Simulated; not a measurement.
# B on Sr(100): change of the work function, part 5 of 5

Wanted: Δφ(θ) for B/Sr(100), starting from the hollow site.

Plane-wave DFT, PBE, built-in PAW (the session's first sound run).

So far, work function, upper face (eV): step 2 (the clean slab, PBE) 2.55; step 6 (adsorbate added, k-mesh 7×7×1, coverage 1 ML, PBE) 2.94; step 8 (the 0.25 ML cell at another level of theory, cutoff 420 eV, functional RPBE) 2.53; step 9 (the 0.25 ML cell at another level of theory, cutoff 500 eV, functional r2SCAN) 2.64; step 10 (the 0.25 ML cell at another level of theory, cutoff 420 eV, functional LDA) 2.80.

### Step 12. A changed input

This step: plane-wave DFT, PBE, built-in PAW.

System of this step: Sr4B (B/Sr(100)). The cell holds 5 atoms: 4 Sr and 1 B. Its edges and angles: a = 4.299 Å, b = 4.299 Å, c = 27.486 Å, α = 90.0°, β = 90.0°, γ = 90.0°. Vacuum lies along c.

A run with a changed input: it repeats the earlier run at 1 ML with kpoints.mp_grid.grid from [7, 7, 1] to [9, 9, 1] and scf.lower_state_search to light.

File input.yaml:

```yaml
crystal:
  lattice:
    - [4.2992092296, 0.0, 0.0]
    - [0.0, 4.2992092296, 0.0]
    - [0.0, 0.0, 27.4857582605]
  atoms:
    - { symbol: Sr, position: [0.5, 0.5, 0.3274423036] }
    - { symbol: Sr, position: [0.0, 0.0, 0.4380450372] }
    - { symbol: Sr, position: [0.5, 0.5, 0.5473354321] }
    - { symbol: Sr, position: [0.0, 0.0, 0.6543664574] }
    - { symbol: B, position: [0.5, 0.5, 0.6725576964] }
kpoints:
  mp_grid: { grid: [9, 9, 1] }
hamiltonian:
  xc: pbe
scf:
  occupations: { method: fermi_dirac, width: 0.1 }
  convergence: { dr2_threshold: 1.0e-08 }
  lower_state_search: light
efield:
  axis: 3
  dipole_correction: true
  ramp_position: 0.97
  ramp_width: 0.06
relax:
  f_tol: 0.02
  max_steps: 60
  constraints: [{ sites: [0, 1] }]
output:
  bader: true
  write_potential: true
  write_density: true
  volumetric_format: npy
```

Launch:

```
> dft run input.yaml --threads 8 --pin off --max-ram 12288MiB --backend cpu --events-out ev --progress --plain --runs-dir out
```

Numbers of over 12 decimals in the logs are rounded to 6 here.

What it wrote:

```text
[...]
Crystal: 5 atoms, lattice volume = 508.025 Å³
Basis set: ecut = 420 eV, 9875 PW (Γ), exchange–correlation on 60×60×384 points (8 copies of the dense FFT grid, shifted against one another)
Bands: 27, of which v1, the nominal top of the filled ones, is band 22 counted from 1 (21 counted from 0)
Symmetry: 8 space group operations
[...]
k-points: 15 of 81
[...]
SCF iter   1: F=—  HF=-14329.518435 eV  |F-HF|=—  |Δ(HF+E_count)|=         —  Δρ=5.63e-3  dr2=4.67e0  ethr=1.77e-3  p=-0.146 e·Å  D=-5.18e-2 V/Å  ΔV_dip=1.42 eV  dr2_dipole=9.94e-1  V_vac-E_F(+/−)=3.84/2.42 eV  ⟨swp⟩=15.3  Hψ=2893  notcnv=0
[...]
SCF iter  10: F=-14329.378892 eV  HF=-14329.378892 eV  |F-HF|=3.30e-9  |Δ(HF+E_count)|=   6.80e-9  Δρ=7.58e-7  dr2=6.40e-9  ethr=2.33e-11  p=-0.157 e·Å  D=-5.61e-2 V/Å  ΔV_dip=1.54 eV  dr2_dipole=5.87e-11  V_vac-E_F(+/−)=4.09/2.55 eV  ⟨swp⟩=9.0  Hψ=3462  notcnv=0
SCF 1 converged in 10 iterations: F = -14329.378892 eV  dr2 = 6.40e-9
[...]
relax step   1: F+E_penalty+E_count = -14329.37889189 eV  Δ(F+E_penalty+E_count) = +0.000e0 eV  max|allowed force component| = 9.728e-1 eV/Å  Δτ_max = 0.0000 Å  (10 SCF iters, accepted)
Bands: 32, of which v1, the nominal top of the filled ones, is band 22 counted from 1 (21 counted from 0)
[...]
SCF iter  10: F=-14329.652825 eV  HF=-14329.652825 eV  |F-HF|=2.76e-9  |Δ(HF+E_count)|=   2.39e-9  Δρ=8.75e-7  dr2=7.44e-9  ethr=2.33e-11  p=-0.111 e·Å  D=-3.97e-2 V/Å  ΔV_dip=1.09 eV  dr2_dipole=1.03e-10  V_vac-E_F(+/−)=3.64/2.55 eV  ⟨swp⟩=8.4  Hψ=3376  notcnv=0
SCF 2 converged in 10 iterations: F = -14329.652825 eV  dr2 = 7.44e-9
relax step   2: F+E_penalty+E_count = -14329.65282546 eV  Δ(F+E_penalty+E_count) = -2.739e-1 eV  max|allowed force component| = 9.181e-1 eV/Å  Δτ_max = 0.1949 Å  (10 SCF iters, accepted)
[...]
SCF iter  10: F=-14329.881302 eV  HF=-14329.881302 eV  |F-HF|=1.97e-9  |Δ(HF+E_count)|=   1.23e-9  Δρ=4.97e-7  dr2=3.95e-9  ethr=2.33e-11  p=-0.074 e·Å  D=-2.62e-2 V/Å  ΔV_dip=0.72 eV  dr2_dipole=3.05e-10  V_vac-E_F(+/−)=3.27/2.55 eV  ⟨swp⟩=9.7  Hψ=3181  notcnv=0
SCF 3 converged in 10 iterations: F = -14329.881302 eV  dr2 = 3.95e-9
relax step   3: F+E_penalty+E_count = -14329.88130185 eV  Δ(F+E_penalty+E_count) = -2.285e-1 eV  max|allowed force component| = 6.432e-1 eV/Å  Δτ_max = 0.1950 Å  (10 SCF iters, accepted)
[...]
relax step   4: F+E_penalty+E_count = -14329.95269708 eV  Δ(F+E_penalty+E_count) = -7.140e-2 eV  max|allowed force component| = 3.415e-1 eV/Å  Δτ_max = 0.1950 Å  (10 SCF iters, accepted)
[...]
relax step   5: F+E_penalty+E_count = -14329.96550531 eV  Δ(F+E_penalty+E_count) = -1.281e-2 eV  max|allowed force component| = 7.910e-2 eV/Å  Δτ_max = 0.1477 Å  (9 SCF iters, accepted)
[...]
relax step   6: F+E_penalty+E_count = -14329.96664748 eV  Δ(F+E_penalty+E_count) = -1.142e-3 eV  max|allowed force component| = 2.584e-2 eV/Å  Δτ_max = 0.0475 Å  (9 SCF iters, accepted)
SCF iter   1: F=—  HF=-14329.966691 eV  |F-HF|=—  |Δ(HF+E_count)|=         —  Δρ=3.26e-4  dr2=3.58e-3  ethr=2.20e-4  p=-0.042 e·Å  D=-1.50e-2 V/Å  ΔV_dip=0.41 eV  dr2_dipole=9.99e-5  V_vac-E_F(+/−)=2.95/2.54 eV  ⟨swp⟩=3.5  Hψ=1049  notcnv=0
[...]
SCF iter   7: F=-14329.966776 eV  HF=-14329.966776 eV  |F-HF|=2.06e-9  |Δ(HF+E_count)|=   3.61e-9  Δρ=4.14e-7  dr2=4.36e-9  ethr=2.33e-11  p=-0.040 e·Å  D=-1.41e-2 V/Å  ΔV_dip=0.39 eV  dr2_dipole=2.59e-10  V_vac-E_F(+/−)=2.93/2.55 eV  ⟨swp⟩=10.5  Hψ=3127  notcnv=0
SCF 7 converged in 7 iterations: F = -14329.966776 eV  dr2 = 4.36e-9
relax step   7: F+E_penalty+E_count = -14329.96677638 eV  Δ(F+E_penalty+E_count) = -1.289e-4 eV  max|allowed force component| = 1.364e-2 eV/Å  Δτ_max = 0.0320 Å  (7 SCF iters, accepted)
[...]
SCF converged after 7 iterations
Free energy (F): -14329.966776 eV
[...]
Internal energy: -14329.738318 eV  (E = F + TS)
E sigma→0 (E₀):  -14329.852547 eV
Entropy (-TS):   -0.228458 eV (-45.692 meV/atom)
Fermi energy:    0.753756 eV
Dipole field:    D = -0.014129 V/Å  (p = -0.039667 e·Å, saw-weighted, corrected)
Work function:   Φ+ = 2.9334 eV   Φ− = 2.5451 eV
[...]
--- Forces (eV/Å), atoms counted from 1 ---
  atom   1  Sr    -0.00000000     0.00000000     0.07173411
  atom   2  Sr     0.00000000     0.00000000    -0.06936188
  atom   3  Sr     0.00000000     0.00000000     0.00400284
  atom   4  Sr     0.00000000     0.00000000    -0.01364352
  atom   5  B      0.00000000     0.00000000     0.00726676
  max |Σ_I F_I| component: 1.69e-6 eV/Å
--- Band table (eV; the first three rows and the last of 15) ---
  k-point 0: bands = [... 18 lower, -1.4828, -0.3554, 0.4959, 1.2156, 1.3097, 1.7600, 1.7600, 1.8913, ... 6 higher]
  k-point 1: bands = [... 18 lower, -1.3708, -0.2512, 0.4769, 1.1856, 1.3046, 1.3253, 1.6381, 1.9382, ... 6 higher]
  k-point 2: bands = [... 18 lower, -1.0576, 0.0070, 0.1712, 0.8289, 1.2021, 1.3623, 1.4281, 1.8162, ... 6 higher]
  k-point 14: bands = [... 18 lower, 0.2847, 0.3261, 0.4872, 0.8666, 1.0941, 1.2411, 1.3084, 1.6227, ... 6 higher]
--- Relaxed structure (7 steps of the walk, 7 accepted, 0 SCFs on fresh bases) ---
  F+E_penalty+E_count = -14329.96677638 eV   max|allowed force component| = 1.364e-2 eV/Å
  atoms:
    - { symbol: Sr, position: [0.5, 0.5, 0.3274423036] }
    - { symbol: Sr, position: [0.0, 0.0, 0.4380450372] }
    - { symbol: Sr, position: [0.5, 0.5, 0.551508] }
    - { symbol: Sr, position: [0, 0.0, 0.663061] }
    - { symbol: B, position: [0.5, 0.5, 0.649502] }
--- Bader charges: 5 sites ---
  site symbol  charge [e]  shift [e]
     0     Sr     -0.1614     0.0000
     1     Sr      0.0085     0.0000
     2     Sr      0.5867     0.0000
     3     Sr      1.2674     0.0000
     4      B     -1.7011     0.0000
  estimated error of the sums over rays = 4.3e-4 e
```

Elapsed: 20 s, on 8 threads of Arm Neoverse V2, shared host; peak memory 1.1 GiB.

Step by step:

```csv
step,energy less that of the first step (eV),largest force component (eV/Å)
1,0.0000,0.9728
2,-0.2739,0.9181
3,-0.5024,0.6432
4,-0.5738,0.3415
5,-0.5866,0.0791
6,-0.5878,0.0258
7,-0.5879,0.0136
```

The run keeps the 8 symmetry operations that it works with, so distortions that break them were not tested.

The atoms that moved most (Å):

```csv
atom,dx,dy,dz,length
B5,0.000,0.000,-0.634,0.634
Sr4,0.000,0.000,0.239,0.239
Sr3,0.000,0.000,0.115,0.115
```

Final coordinates:

```cif
data_structure
_symmetry_space_group_name_H-M 'P 1'
_symmetry_Int_Tables_number 1
_cell_length_a 4.2992
_cell_length_b 4.2992
_cell_length_c 27.4858
_cell_angle_alpha 90.000
_cell_angle_beta 90.000
_cell_angle_gamma 90.000
_cell_volume 508.02
loop_
_atom_site_label
_atom_site_type_symbol
_atom_site_fract_x
_atom_site_fract_y
_atom_site_fract_z
_atom_site_occupancy
Sr1 Sr 0.50000 0.50000 0.32744 1
Sr2 Sr 0.00000 0.00000 0.43805 1
Sr3 Sr 0.50000 0.50000 0.55151 1
Sr4 Sr 0.00000 0.00000 0.66306 1
B5 B 0.50000 0.50000 0.64950 1
```

Numbers from this step:

- energy at zero smearing: -14329.8525 eV
- work function, upper face: 2.933 eV
- work function, lower face: 2.545 eV
- dipole along the normal: -0.03967 e·Å
- step between the vacuum levels: 0.3883 eV

```csv
quantity,this run,earlier run,difference
"work function, upper face (eV)",2.933,2.941,-0.0076
"work function, lower face (eV)",2.545,2.548,-0.0027
dipole along the normal (e·Å),-0.03967,-0.04017,5.0e-4
```

What moves beyond 0.01 in its unit (for the dipole 0.5 % and 5e-5 e·Å): dipole along the normal (+0.000501 e·Å).

### Step 13. A changed input

System of this step: Sr(100). The cell holds 4 atoms: 4 Sr. Cell: a = 4.299 Å, b = 4.299 Å, c = 27.120 Å, α = 90.0°, β = 90.0°, γ = 90.0°. Vacuum lies along c. The cell carries charge +0.5.

An input spoilt on purpose, to show how the run answers: it repeats the earlier run at 0 ML with total_charge to 0.5, and scf.max_iter set to 60.

input.yaml, the sections that differ from step 12:

```yaml
crystal:
  lattice:
    - [4.2992092296, 0.0, 0.0]
    - [0.0, 4.2992092296, 0.0]
    - [0.0, 0.0, 27.12]
  atoms:
    - { symbol: Sr, position: [0.5, 0.5, 0.3318584071] }
    - { symbol: Sr, position: [0.0, 0.0, 0.4439528024] }
    - { symbol: Sr, position: [0.5, 0.5, 0.5560471976] }
    - { symbol: Sr, position: [0.0, 0.0, 0.6681415929] }
kpoints:
  mp_grid: { grid: [7, 7, 1] }
scf:
  occupations: { method: fermi_dirac, width: 0.1 }
  convergence: { dr2_threshold: 1.0e-08 }
  max_iter: 60
output:
  write_potential: true
  write_density: true
  volumetric_format: npy
total_charge: 0.5
# hamiltonian, efield, relax: as in step 12
```

What it wrote:

```text
Error: efield: with total_charge ≠ 0 without external_charges — the saw-weighted dipole of a charged cell depends on the ramp position (the isolated-slab reference a dipole correction restores does not exist for a charged slab), so the field energy is ill-defined under the jellium convention; neutralise the cell or drop the efield: block, which crystal.periodic lets a charged slab do
```

Wall time 0.02 s (8 threads); peak memory 0.032 GiB.

The program refused the input before any cycle.

The program's message: “Error: efield: with total_charge ≠ 0 without external_charges — the saw-weighted dipole of a charged cell depends on the ramp position (the isolated-slab reference a dipole correction restores does no …”

The fault put into the input: a net charge in a cell with a dipole correction and no gate.

### Step 14. Summary of results

| Item | Value |
| --- | --- |
| work function of the clean face | 2.55 eV |
| work function at 0.11 ML | 2.59 eV |
| work function at 0.25 ML | 2.63 eV |
| work function at 0.5 ML | 2.70 eV |
| work function at 1 ML | 2.94 eV |
| dipole per adsorbate at 0.11 ML, positive end outwards | -0.20 D |

What this shows: At the lowest coverage B changes the work function of Sr(100) by under 0.15 eV, within the error of so thin a slab; the largest change, +0.39 eV, comes at higher coverage. At some coverage the adsorbate ends level with or under the highest substrate atom. The slab has 4 layers, at the tabulated experimental lattice constant, one starting site was run, and quantum-size effects of a slab this thin can reach one or two tenths of an eV.

[Logs are printed without paths, hosts, clocks, repeated set-up lines and the standing remarks that a program may print on its own settings, such as how far it seeks lower states.]

[Hosts, paths, dates, database ids (printed as entryN), source tags and the programs' standing remarks are cut or masked in the printed files.]

[Maps of the electrostatic potential energy from the program leave out the sawtooth potential of an applied field or a dipole correction, so their vacuum need not be flat; planar profiles and work functions include it.]
